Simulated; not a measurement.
## Ti2CO2 MXene under W2CCl2 MXene, AB: dipole of the cell against applied field, fitted and tested on a withheld row

System: Ti2CO2 MXene under W2CCl2 MXene, AB, 2 O, 2 Ti, 2 C, 2 Cl and 2 W in the cell. Cell as run: a = 3.028, b = 3.028, c = 31.842 Å, angles 90.0, 90.0, 120.0°, 10 atoms. From the study “Stack of Ti2CO2 MXene under W2CCl2 MXene, shifted by a third of the diagonal in a perpendicular field”.

Method: plane-wave DFT, PBE-D4, built-in PAW; response to a field along the normal, atoms held. The program's warnings: vacuum below Fermi and xc potential rough in thin density. There is no gap over 0.03 eV, with or without the field. The first relaxation ran with spin and lost its moment, and the later runs have none; other magnetic states were not tried. Spin-orbit coupling is left out, which matters for the bands of elements this heavy.

The table, with one value held back:

| applied field (V/Å) | dipole of the cell (e·Å) |
| --- | --- |
| -0.2 | -0.0791 |
| -0.1 | -0.0121 |
| 0 | 0.0549 |
| 0.1 | ? |
| 0.2 | 0.1889 |
| 0.35 | 0.2893 |

What dipole of the cell should the row at applied field = 0.1 V/Å hold? Fit a suitable law to the other rows.

**Law.** In a weak field the induced dipole is proportional to the field, so the points should lie on a straight line whose intercept is the permanent dipole. In symbols, p = c0 + c1 F, with dipole of the cell in e·Å.

**Fit.** Least squares on 5 rows: the means are 0.05 for F and 0.08838 for the value; the sums about the means are Sxx = 0.2 and Sxy = 0.13397. So c1 = Sxy/Sxx = 0.66985 and c0 = 0.08838 − c1 × 0.05 = 0.054887.

| applied field (V/Å) | computed | fit | computed − fit |
| --- | --- | --- | --- |
| -0.2 | -0.0791 | -0.07908 | -0.00002 |
| -0.1 | -0.0121 | -0.01210 | 0.00000 |
| 0 | 0.0549 | 0.05489 | 0.00001 |
| 0.2 | 0.1889 | 0.18886 | 0.00004 |
| 0.35 | 0.2893 | 0.28933 | -0.00003 |

The slope, 0.67 e Å²/V, is the response of the cell; times 14.40 eV Å it is a polarisability volume α of 9.65 Å³. Over the cell's area of 7.938 Å², 4πα/A = 15.3 Å, which in a slab model is d (1 − 1/ε).

**Prediction.** At applied field = 0.1 V/Å the law predicts 0.12187 e·Å. The computed value is 0.1219 e·Å, within one unit of its last digit of the prediction. The row lies between fitted rows, so this is an interpolation. The miss is of the size of the rounding of the printed values.

Wall times in the study that this comes from, which may hold more runs than are used here (PBE-D4, TiWCClO, 10 atoms, k-mesh 18×18×1, cutoff 420 eV), all on 4 threads of Intel Xeon 6975P-C (Granite Rapids), shared host:

| run | runs | wall time |
| --- | --- | --- |
| SCF, bands and DOS | 2 | 30 to 31 s each |
| SCF and bands | 4 | 16 to 17 s each |

[Hosts, paths, dates, database ids (printed as entryN), source tags and the programs' standing remarks are cut or masked in the printed files.]

[Maps of the electrostatic potential energy from the program leave out the sawtooth potential of an applied field or a dipole correction, so their vacuum need not be flat; planar profiles and work functions include it.]
